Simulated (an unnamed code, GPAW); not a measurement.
# C2 in line between two Ru chains: relaxation, then transmission at several levels

Aim: the conductance of C2 in line between two Ru chains after relaxation, and whether geometry, basis or functional moves it most.

Calculated with GPAW 26.7.0 and the unnamed code; unnamed-code plane waves; relaxation of the junction with the lead ends held, in the first sound run; inputs show where later runs differ.

Report form: the programs' logs are mostly left out.

### Step 1. The structure

The cell holds 18 atoms: 16 Ru and 2 C. Its edges and angles: a = 9.000 Å, b = 9.000 Å, c = 38.457 Å, α = 90.0°, β = 90.0°, γ = 90.0°. Regions: left lead, 8 atoms (8 Ru); channel, 2 atoms (2 C); right lead, 8 atoms (8 Ru). Vacuum lies along a and b. The structure is stacked along c, and the current runs across the ab planes.

### Step 2. Relaxing the atoms

Transmission follows bond lengths closely, so the atoms between the held lead ends are relaxed first, from a slightly shaken start that lets symmetry break.

Contents of input.yaml:

```yaml
crystal:
  lattice:
    - [9.0, 0.0, 0.0]
    - [0.0, 9.0, 0.0]
    - [0.0, 0.0, 38.457]
  atoms:
    - { symbol: Ru, position: [0.5, 0.5, 0.0292534519] }
    - { symbol: Ru, position: [0.5, 0.5, 0.0877603557] }
    - { symbol: Ru, position: [0.5, 0.5, 0.1462672595] }
    - { symbol: Ru, position: [0.5, 0.5, 0.2047741634] }
    - { symbol: Ru, position: [0.5, 0.5, 0.2632810672] }
    - { symbol: Ru, position: [0.5, 0.5, 0.321787971] }
    - { symbol: Ru, position: [0.4985588666, 0.4962330108, 0.3808205349] }
    - { symbol: Ru, position: [0.4963072847, 0.5067130519, 0.4395226711] }
    - { symbol: C, position: [0.4988024569, 0.5019017191, 0.4851352855] }
    - { symbol: C, position: [0.5094465647, 0.4969224511, 0.5169527579] }
    - { symbol: Ru, position: [0.5017258021, 0.4990681632, 0.5620502365] }
    - { symbol: Ru, position: [0.5016892477, 0.5035874695, 0.6192948755] }
    - { symbol: Ru, position: [0.5, 0.5, 0.678212029] }
    - { symbol: Ru, position: [0.5, 0.5, 0.7367189328] }
    - { symbol: Ru, position: [0.5, 0.5, 0.7952258366] }
    - { symbol: Ru, position: [0.5, 0.5, 0.8537327405] }
    - { symbol: Ru, position: [0.5, 0.5, 0.9122396443] }
    - { symbol: Ru, position: [0.5, 0.5, 0.9707465481] }
kpoints:
  mp_grid: { grid: [1, 1, 2] }
hamiltonian:
  xc: pbe
scf:
  occupations: { method: fermi_dirac, width: 0.1 }
relax:
  f_tol: 0.03
  max_steps: 80
  constraints: [{ sites: [0, 1, 2, 3, 4, 5, 12, 13, 14, 15, 16, 17] }]
```

On the command line:

```console
dft run input.yaml --threads 4 --pin off --max-ram 8192MiB --backend cpu --events-out ev --progress --plain --runs-dir out
```

It took 2.6 min on 4 threads of AMD EPYC 7R13 (Zen 3), shared host; peak memory 4.6 GiB; 9.9 min of CPU time.

Relaxation path:

| step | energy less that of the first step (eV) | largest force component (eV/Å) |
| --- | --- | --- |
| 1 | 0.0000 | 4.9997 |
| 2 | -0.7849 | 2.6756 |
| 3 | -1.2608 | 1.8099 |
| 4 | -1.6309 | 0.5631 |
| 5 | -1.8138 | 0.7672 |
| 6 | -1.8774 | 0.9674 |
| 7 | -1.9109 | 0.1212 |
| 8 | -1.9113 | 0.1189 |
| 9 | -1.9201 | 0.0361 |
| 10 | -1.9227 | 0.0185 |
| 11 | -1.9075 | 0.2747 |
| 12 | -1.9236 | 0.0146 |
| 13 | -1.9242 | 0.0557 |
| 14 | -1.9245 | 0.0286 |
| 15 | -1.9245 | 0.0286 |
| 16 | -1.9256 | 0.0247 |

Relaxation step 11 was tried and not accepted.

The atoms that moved most (Å):

| atom | dx | dy | dz | length |
| --- | --- | --- | --- | --- |
| Ru7 | 0.678 | -0.204 | -0.058 | 0.710 |
| Ru12 | 0.649 | -0.268 | 0.052 | 0.705 |
| Ru8 | -0.101 | -0.006 | -0.314 | 0.330 |
| Ru11 | -0.152 | 0.062 | 0.254 | 0.303 |
| C9 | 0.254 | -0.098 | -0.078 | 0.283 |
| C10 | 0.155 | -0.057 | -0.004 | 0.166 |

This step gave:

```yaml
free_energy: -94493.6002 eV
smearing_term_ts: 1.719 eV
symmetry_operations: 1
```

The relaxation lowered the energy of the cell by 1.93 eV.

### Step 3. Plane waves, PBE

A plane-wave run comes first: its basis does not favour the atoms, so it serves as the reference for the orbital bases.

This step: unnamed-code plane waves; Landauer transmission by layers, zero bias (unnamed code).

Contents of input.yaml:

```yaml
crystal:
  lattice:
    - [9.0, 0.0, 0.0]
    - [0.0, 9.0, 0.0]
    - [0.0, 0.0, 38.457]
  atoms:
    - { symbol: Ru, position: [0.5, 0.5, 0.0292534519] }
    - { symbol: Ru, position: [0.5, 0.5, 0.0877603557] }
    - { symbol: Ru, position: [0.5, 0.5, 0.1462672595] }
    - { symbol: Ru, position: [0.5, 0.5, 0.2047741634] }
    - { symbol: Ru, position: [0.5, 0.5, 0.2632810672] }
    - { symbol: Ru, position: [0.5, 0.5, 0.321787971] }
    - { symbol: Ru, position: [0.5738374099, 0.4735876815, 0.3793211543] }
    - { symbol: Ru, position: [0.4850599219, 0.5060085297, 0.4313536153] }
    - { symbol: C, position: [0.5269872432, 0.4909996245, 0.4831192801] }
    - { symbol: C, position: [0.5267242318, 0.4905518579, 0.5168606754] }
    - { symbol: Ru, position: [0.4848015986, 0.5059468677, 0.5686663496] }
    - { symbol: Ru, position: [0.5738390531, 0.4737616971, 0.6206525285] }
    - { symbol: Ru, position: [0.5, 0.5, 0.678212029] }
    - { symbol: Ru, position: [0.5, 0.5, 0.7367189328] }
    - { symbol: Ru, position: [0.5, 0.5, 0.7952258366] }
    - { symbol: Ru, position: [0.5, 0.5, 0.8537327405] }
    - { symbol: Ru, position: [0.5, 0.5, 0.9122396443] }
    - { symbol: Ru, position: [0.5, 0.5, 0.9707465481] }
kpoints:
  mp_grid: { grid: [1, 1, 2] }
hamiltonian:
  xc: pbe
scf:
  occupations: { method: fermi_dirac, width: 0.1 }
output:
  transmission:
    leads: [[0, 1]]
    e_range: [-2, 2]
    de: 0.025
    kmesh: [1, 1]
    reduced_basis: true
  write_potential: true
  write_density: true
  volumetric_format: npy
```

Run time: 2 min. Hardware: 4 threads; peak memory 4.7 GiB; 5.7 min of CPU time.

This step gave:

| Quantity | Value |
| --- | --- |
| free energy | -94493.6006 eV |
| lead level | 0 eV from the Fermi level |
| transmission at the Fermi level (one spin) | 1.774 |
| open channels of the lead at the Fermi level (one spin) | 6 |
| step of the potential along the lead | 3 meV |
| offset of the lead | 0 Å |
| filling of the lead less its bulk value, in size | 11.9 meV |
| conductance | 1.756 G₀ |

One spin. Transmission, zone mean against energy, zero at the Fermi level:

energy (eV), transmission, zone mean and a bar:
```
   -2.000       2.27 ##############################
   -1.800       1.82 #######################
   -1.600       1.31 ################
   -1.400       1.06 #############
   -1.200       1.01 ############
   -1.000       0.94 ###########
   -0.800       0.88 ##########
   -0.600       0.97 ###########
   -0.400       1.53 ###################
   -0.275       1.92 #########################
   -0.200       1.90 #########################
    0.000       1.77 #######################
    0.200       1.13 ##############
    0.400       1.57 ####################
    0.600       1.85 ########################
    0.800       1.55 ####################
    1.000       0.94 ###########
    1.200       0.56 ######
    1.400       0.37 ###
    1.600       0.27 #
    1.800       0.21 #
    2.000       0.17
```

One spin. Open channels, zone mean against energy, zero at the Fermi level:

| energy (eV) | open channels, zone mean |
| --- | --- |
| -2.000 | 3 |
| -1.900 | 3 |
| -1.800 | 3 |
| -1.700 | 3 |
| -1.600 | 3 |
| -1.500 | 3 |
| -1.400 | 3 |
| -1.300 | 5 |
| -1.200 | 5 |
| -1.100 | 6 |
| -1.000 | 6 |
| -0.900 | 6 |
| -0.800 | 6 |
| -0.700 | 6 |
| -0.600 | 6 |
| -0.500 | 6 |
| -0.400 | 6 |
| -0.300 | 6 |
| -0.200 | 6 |
| -0.100 | 6 |
| 0.000 | 6 |
| 0.100 | 6 |
| 0.200 | 6 |
| 0.300 | 4 |
| 0.400 | 4 |
| 0.500 | 4 |
| 0.600 | 4 |
| 0.700 | 4 |
| 0.800 | 4 |
| 0.900 | 4 |
| 1.000 | 4 |
| 1.100 | 4 |
| 1.200 | 4 |
| 1.300 | 4 |
| 1.400 | 4 |
| 1.500 | 4 |
| 1.600 | 4 |
| 1.700 | 4 |
| 1.800 | 3 |
| 1.900 | 3 |
| 2.000 | 3 |

Crystal 0, spin -, k parallel (0, 0); distinct values, listed up to 1.5 1/Å. Im kz of the slowest decaying states against energy, zero at the Fermi level:

| energy (eV) | decay 1 (Å⁻¹) | decay 2 (Å⁻¹) | decay 3 (Å⁻¹) | decay 4 (Å⁻¹) |
| --- | --- | --- | --- | --- |
| -2.000 | 0.500 | 0.608 | 0.609 | 1.26 |
| -1.800 | 0.436 | 0.518 | 0.519 | 1.24 |
| -1.600 | 0.360 | 0.402 | 0.403 | 1.22 |
| -1.400 | 0.222 | 0.223 | 0.262 | 1.20 |
| -1.200 | 0.0927 | 1.17 | 1.18 | 1.25 |
| -1.000 | 1.15 | 1.15 | 1.22 | 1.33 |
| -0.800 | 1.13 | 1.13 | 1.20 | 1.31 |
| -0.600 | 1.11 | 1.11 | 1.18 | 1.29 |
| -0.400 | 1.08 | 1.08 | 1.16 | 1.27 |
| -0.200 | 1.06 | 1.06 | 1.13 | 1.25 |
| 0.000 | 1.03 | 1.03 | 1.11 | 1.22 |
| 0.200 | 1.01 | 1.01 | 1.09 | 1.20 |
| 0.400 | 0.281 | 0.281 | 0.982 | 0.982 |
| 0.600 | 0.394 | 0.394 | 0.956 | 0.956 |
| 0.800 | 0.473 | 0.473 | 0.929 | 0.929 |
| 1.000 | 0.535 | 0.535 | 0.901 | 0.902 |
| 1.200 | 0.586 | 0.586 | 0.873 | 0.873 |
| 1.400 | 0.630 | 0.630 | 0.844 | 0.845 |
| 1.600 | 0.667 | 0.815 | 0.815 | 0.897 |
| 1.800 | 0.0971 | 0.700 | 0.700 | 0.785 |
| 2.000 | 0.186 | 0.729 | 0.729 | 0.755 |

Crystal 0, spin -, k parallel (0, 0). The Re kz of states that move upwards by energy, zero at the Fermi level:

| energy (eV) | channel 1 (Å⁻¹) | channel 2 (Å⁻¹) | channel 3 (Å⁻¹) | channel 4 (Å⁻¹) | channel 5 (Å⁻¹) | channel 6 (Å⁻¹) |
| --- | --- | --- | --- | --- | --- | --- |
| -2.000 | -0.758 | -0.757 | 0.629 | - | - | - |
| -1.800 | -0.721 | -0.720 | 0.651 | - | - | - |
| -1.600 | -0.686 | -0.685 | 0.673 | - | - | - |
| -1.400 | -0.652 | -0.651 | 0.696 | - | - | - |
| -1.200 | -0.618 | -0.617 | 0.264 | 0.265 | 0.719 | - |
| -1.000 | -0.585 | -0.585 | 0.227 | 0.445 | 0.446 | 0.743 |
| -0.800 | -0.553 | -0.553 | 0.333 | 0.581 | 0.582 | 0.767 |
| -0.600 | -0.521 | -0.521 | 0.411 | 0.702 | 0.702 | 0.792 |
| -0.400 | -0.490 | -0.489 | 0.476 | 0.818 | 0.819 | 0.820 |
| -0.200 | -0.459 | -0.458 | 0.531 | 0.848 | 0.939 | 0.939 |
| 0.000 | -0.428 | -0.427 | 0.580 | 0.878 | 1.08 | 1.08 |
| 0.200 | -0.396 | -0.396 | 0.623 | 0.911 | 1.32 | 1.32 |
| 0.400 | -0.365 | -0.364 | 0.661 | 0.946 | - | - |
| 0.600 | -0.333 | -0.333 | 0.696 | 0.984 | - | - |
| 0.800 | -0.301 | -0.301 | 0.727 | 1.03 | - | - |
| 1.000 | -0.269 | -0.268 | 0.756 | 1.07 | - | - |
| 1.200 | -0.236 | -0.235 | 0.782 | 1.12 | - | - |
| 1.400 | -0.201 | -0.201 | 0.807 | 1.18 | - | - |
| 1.600 | -0.166 | -0.165 | 0.831 | 1.26 | - | - |
| 1.800 | -0.128 | -0.127 | 0.853 | - | - | - |
| 2.000 | -0.0874 | -0.0864 | 0.874 | - | - | - |

The electrostatic potential energy of an electron (with the applied field's), less the Fermi level, planar mean oscillates, so the rows of the table below give means over windows of 2.28 Å about each position, cut where the curve ends. Its first 14 maxima inside the range that stand out by 2 % of the span (Å: eV): 2.3: 4.62, 4.6: 4.60, 6.7: 4.60, 9.0: 4.62, 11.3: 4.56, 13.5: 4.47, 15.5: 4.23, 17.8: 4.91, 19.2: 4.99, 20.7: 4.91, 22.9: 4.22, 24.9: 4.47, 27.2: 4.56, 29.5: 4.62. Its first 14 minima: 1.1: 2.45, 3.4: 2.46, 5.6: 2.46, 7.8: 2.45, 10.1: 2.44, 12.4: 2.38, 14.5: 2.37, 16.5: 2.40, 18.5: 4.25, 19.9: 4.25, 21.9: 2.40, 23.9: 2.37, 26.1: 2.38, 28.3: 2.44.

The electrostatic potential energy of an electron (with the applied field's), less the Fermi level, planar mean by z; means over each step:

z (Å), electrostatic potential energy of an electron (with the applied field's), less the Fermi level, planar mean (eV) and a bar from the least value:
```
     1.14       3.61 ######
     3.42       3.61 ######
     5.70       3.60 ######
     7.98       3.61 ######
    10.26       3.59 #####
    12.54       3.52 ####
    14.82       3.41 #
    17.10       3.70 ########
    19.38       4.56 ##############################
    21.66       3.60 ######
    23.94       3.46 ##
    26.22       3.53 ####
    28.50       3.59 #####
    30.78       3.60 ######
    33.06       3.60 ######
    35.34       3.61 ######
    37.62       3.38
```

The valence density, planar mean oscillates, so the rows of the table below give means over windows of 2.28 Å about each position, cut where the curve ends. Its first 14 maxima inside the range that stand out by 2 % of the span (Å: e/Å³): 1.1: 0.175, 3.4: 0.174, 5.6: 0.173, 7.8: 0.174, 10.1: 0.176, 12.4: 0.175, 14.5: 0.174, 16.5: 0.174, 18.9: 0.0399, 21.9: 0.174, 23.9: 0.174, 26.1: 0.175, 28.3: 0.176, 30.6: 0.174. Its first 14 minima: 2.3: 0.0257, 4.6: 0.0259, 6.7: 0.0258, 9.0: 0.0259, 11.3: 0.0255, 13.5: 0.0264, 15.5: 0.0347, 17.7: 0.0224, 20.8: 0.0224, 22.9: 0.0348, 24.9: 0.0263, 27.2: 0.0255, 29.5: 0.0259, 31.8: 0.0258.

Valence density, planar mean against z; means over each step:

| z (Å) | valence density, planar mean (e/Å³) |
| --- | --- |
| 1.14 | 0.0870 |
| 3.42 | 0.0870 |
| 5.70 | 0.0870 |
| 7.98 | 0.0870 |
| 10.26 | 0.0870 |
| 12.54 | 0.0873 |
| 14.82 | 0.0914 |
| 17.10 | 0.0843 |
| 19.38 | 0.0376 |
| 21.66 | 0.0863 |
| 23.94 | 0.0889 |
| 26.22 | 0.0872 |
| 28.50 | 0.0871 |
| 30.78 | 0.0870 |
| 33.06 | 0.0871 |
| 35.34 | 0.0871 |
| 37.62 | 0.101 |

T at the Fermi level is 1.77 of 6 open channels a spin.

### Step 4. GPAW, dzp

The script solves lead and junction separately, takes H and S in the orbital basis, and joins semi-infinite leads through their self-energies; the dzp basis is the working standard.

This step: GPAW LCAO, PAW setups; Landauer transmission from Green's functions with principal layers (ASE), zero bias (GPAW 26.7.0).

Contents of run.py:

```python
import json
import numpy as np
from ase import Atoms
from ase.transport.calculators import TransportCalculator
from gpaw import GPAW, FermiDirac
from gpaw.lcao.tools import get_lcao_hamiltonian
from scipy.linalg import eigh

# The junction with lead layers at both ends, along the third cell vector
device = Atoms(
    ['Ru', 'Ru', 'Ru', 'Ru', 'Ru', 'Ru', 'Ru', 'Ru', 'C', 'C', 'Ru', 'Ru', 'Ru', 'Ru', 'Ru', 'Ru', 'Ru', 'Ru'],
    positions=[
        [4.50000, 4.50000, 1.12500],
        [4.50000, 4.50000, 3.37500],
        [4.50000, 4.50000, 5.62500],
        [4.50000, 4.50000, 7.87500],
        [4.50000, 4.50000, 10.12500],
        [4.50000, 4.50000, 12.37500],
        [5.16454, 4.26229, 14.58755],
        [4.36554, 4.55408, 16.58857],
        [4.74289, 4.41900, 18.57932],
        [4.74052, 4.41497, 19.87691],
        [4.36321, 4.55352, 21.86920],
        [5.16455, 4.26386, 23.86843],
        [4.50000, 4.50000, 26.08200],
        [4.50000, 4.50000, 28.33200],
        [4.50000, 4.50000, 30.58200],
        [4.50000, 4.50000, 32.83200],
        [4.50000, 4.50000, 35.08200],
        [4.50000, 4.50000, 37.33200]],
    cell=[[9.0, 0.0, 0.0], [0.0, 9.0, 0.0], [0.0, 0.0, 38.457]],
    pbc=True)

# One principal layer of the lead: the first 5 atoms of the device
lead = Atoms(
    ['Ru', 'Ru', 'Ru', 'Ru', 'Ru'],
    positions=[
        [4.50000, 4.50000, 1.12500],
        [4.50000, 4.50000, 3.37500],
        [4.50000, 4.50000, 5.62500],
        [4.50000, 4.50000, 7.87500],
        [4.50000, 4.50000, 10.12500]],
    cell=[[9.0, 0.0, 0.0], [0.0, 9.0, 0.0], [0.0, 0.0, 11.25]],
    pbc=True)

settings = dict(mode='lcao', basis='dzp', xc='PBE', h=0.2,
                occupations=FermiDirac(0.1), maxiter=250,
                mixer=dict(beta=0.1, nmaxold=8, weight=100.0),
                convergence=dict(density=0.0001))
energies = np.arange(-2, 2 + 1e-9, 0.025)
eta = 0.0001
n1, n2 = 1, 1
# k and -k transmit alike, so half of the mesh across the current serves
mesh = [(i, j) for i in range(n1) for j in range(n2) if (i, j) <= (-i % n1, -j % n2)]
weights = np.array([1 if (i, j) == (-i % n1, -j % n2) else 2 for i, j in mesh]) / (n1 * n2)

# [... helper functions left out ...]
fermi_lead = ground_state(lead, (1, 1, 10), 'lead.txt')
fermi_device = ground_state(device, (1, 1, 2), 'device.txt')
# [... loop over the mesh left out, but for ...]
        # Shift the lead onto the potential of the device's first layer
        shift = ((H[:, 0, 0] - H0[:, 0, 0]) / S0[0, 0]).real.mean()
# [...]
kT = 8.617333e-5 * 300
bias = [0.1, 0.2, 0.5, 1.0, 1.5, 2.0]
# [... integrals and printing left out ...]
```

On the command line:

```console
OMP_NUM_THREADS=1 OPENBLAS_NUM_THREADS=1 python run.py
```

Numbers from this step:

* conductance: 1.783 G₀
* thermopower: 3.274 μV/K
* largest coupling past the next principal layer: 2.00e-5 eV
* largest misfit of the first principal layer: 0.05492 eV
* shift that aligns the lead: 3.37e-4 eV
* basis functions of the junction: 490
* basis functions of a principal layer: 145
* transmission at the Fermi level (one spin): 1.797

One spin. Transmission, zone mean against energy, zero at the Fermi level:

| energy (eV) | transmission, zone mean |
| --- | --- |
| -2.000 | 2.30 |
| -1.900 | 2.17 |
| -1.800 | 1.83 |
| -1.700 | 1.52 |
| -1.600 | 1.31 |
| -1.500 | 1.17 |
| -1.400 | 1.09 |
| -1.300 | 1.03 |
| -1.200 | 1.08 |
| -1.100 | 1.07 |
| -1.000 | 1.01 |
| -0.900 | 0.950 |
| -0.800 | 0.906 |
| -0.700 | 0.899 |
| -0.600 | 0.934 |
| -0.500 | 1.04 |
| -0.400 | 1.32 |
| -0.300 | 1.78 |
| -0.225 | 1.89 |
| -0.200 | 1.87 |
| -0.100 | 1.82 |
| 0.000 | 1.80 |
| 0.100 | 1.65 |
| 0.200 | 1.33 |
| 0.300 | 1.47 |
| 0.400 | 1.62 |
| 0.500 | 1.82 |
| 0.575 | 1.87 |
| 0.600 | 1.86 |
| 0.700 | 1.70 |
| 0.800 | 1.37 |
| 0.900 | 1.05 |
| 1.000 | 0.804 |
| 1.100 | 0.628 |
| 1.200 | 0.502 |
| 1.300 | 0.410 |
| 1.400 | 0.341 |
| 1.500 | 0.288 |
| 1.600 | 0.247 |
| 1.700 | 0.228 |
| 1.800 | 0.202 |
| 1.900 | 0.175 |
| 2.000 | 0.146 |

Not self-consistent under bias; the bias window is split evenly. Table of current through one cell, from the zero-bias transmission by bias:

| bias (V) | current through one cell, from the zero-bias transmission (μA) |
| --- | --- |
| 0.100 | 13.8 |
| 0.200 | 27.3 |
| 0.500 | 65.7 |
| 1.000 | 125 |
| 1.500 | 177 |
| 2.000 | 218 |

Table of transmission of the three most open eigenchannels by energy, zero at the Fermi level:

| energy (eV) | channel 1 | channel 2 | channel 3 |
| --- | --- | --- | --- |
| -2.000 | 0.969 | 0.933 | 0.393 |
| -1.900 | 0.979 | 0.831 | 0.360 |
| -1.800 | 0.806 | 0.700 | 0.324 |
| -1.700 | 0.620 | 0.615 | 0.284 |
| -1.600 | 0.571 | 0.494 | 0.241 |
| -1.500 | 0.553 | 0.425 | 0.195 |
| -1.400 | 0.544 | 0.397 | 0.143 |
| -1.300 | 0.531 | 0.413 | 0.0821 |
| -1.200 | 0.515 | 0.507 | 0.0549 |
| -1.100 | 0.571 | 0.422 | 0.0719 |
| -1.000 | 0.621 | 0.319 | 0.0721 |
| -0.900 | 0.657 | 0.230 | 0.0625 |
| -0.800 | 0.681 | 0.174 | 0.0505 |
| -0.700 | 0.700 | 0.159 | 0.0393 |
| -0.600 | 0.723 | 0.181 | 0.0301 |
| -0.500 | 0.759 | 0.261 | 0.0230 |
| -0.400 | 0.808 | 0.496 | 0.0186 |
| -0.300 | 0.908 | 0.855 | 0.0172 |
| -0.200 | 0.974 | 0.879 | 0.0202 |
| -0.100 | 0.936 | 0.856 | 0.0271 |
| 0.000 | 0.987 | 0.775 | 0.0340 |
| 0.100 | 0.964 | 0.653 | 0.0340 |
| 0.200 | 0.789 | 0.521 | 0.0213 |
| 0.300 | 0.989 | 0.427 | 0.0492 |
| 0.400 | 0.982 | 0.505 | 0.135 |
| 0.500 | 0.988 | 0.696 | 0.131 |
| 0.600 | 0.992 | 0.770 | 0.101 |
| 0.700 | 0.878 | 0.746 | 0.0717 |
| 0.800 | 0.671 | 0.652 | 0.0491 |
| 0.900 | 0.579 | 0.438 | 0.0328 |
| 1.000 | 0.489 | 0.293 | 0.0214 |
| 1.100 | 0.411 | 0.203 | 0.0138 |
| 1.200 | 0.345 | 0.148 | 0.00874 |
| 1.300 | 0.291 | 0.114 | 0.00536 |
| 1.400 | 0.247 | 0.0907 | 0.00312 |
| 1.500 | 0.211 | 0.0751 | 0.00163 |
| 1.600 | 0.183 | 0.0640 | 5.9e-4 |
| 1.700 | 0.172 | 0.0557 | 1.1e-6 |
| 1.800 | 0.154 | 0.0487 | 5.8e-6 |
| 1.900 | 0.134 | 0.0416 | 8.0e-6 |
| 2.000 | 0.114 | 0.0317 | 1.0e-7 |

At the Fermi level T is 1.80 against 1.77 in plane waves. Couplings past the next layer reach 2.0e-5 eV, small enough to drop; the matrix elements of the cell's first layer differ from the bulk lead's by up to 0.055 eV. That layer keeps its own values in the calculation, and only beyond it is the lead taken as perfect. The Fermi levels of lead and junction count from different zeros of potential, one for each periodic cell; with both set to zero, the small remaining shift is what aligns them. By hand: G = 1.783 × 77.48 μS = 138 μS, a resistance of 7.24 kΩ; at 0.1 V a linear junction would pass 13.8 μA, and the integral over the bias window gives 13.8 μA. Mott's formula, S = -(π²/3)(k_B²T/e) d ln T/dE, has the prefactor 7.33 μV/K·eV at 300 K; T = 1.808 at -0.025 eV and 1.778 at 0.025 eV give a slope of -0.332 per eV and S = 2.43 μV/K, beside 3.27 μV/K from the thermal integral, which interpolates the same grid.

### Step 5. GPAW, szp: basis = "szp(dzp)"

The second zeta is dropped, the polarisation orbitals stay.

Changes to run.py since step 4:

```diff
@@ -45,3 +45,3 @@
 
-settings = dict(mode='lcao', basis='dzp', xc='PBE', h=0.2,
+settings = dict(mode='lcao', basis='szp(dzp)', xc='PBE', h=0.2,
                 occupations=FermiDirac(0.1), maxiter=250,
```

This step gave:

| Property | Result |
| --- | --- |
| conductance | 1.766 G₀ |
| thermopower | 3.512 μV/K |
| largest coupling past the next principal layer | 2.01e-5 eV |
| largest misfit of the first principal layer | 0.05838 eV |
| shift that aligns the lead | 0.001168 eV |
| basis functions of the junction | 274 |
| basis functions of a principal layer | 80 |
| transmission at the Fermi level (one spin) | 1.783 |

The conductance, 1.77 G₀, lies 0.9 % below that of the dzp run.

[end of part 1 of 2]

[Logs are printed without paths, hosts, clocks, repeated set-up lines and the standing remarks that a program may print on its own settings, such as how far it seeks lower states.]

[Hosts, paths, dates, database ids (printed as entryN), source tags and the programs' standing remarks are cut or masked in the printed files.]
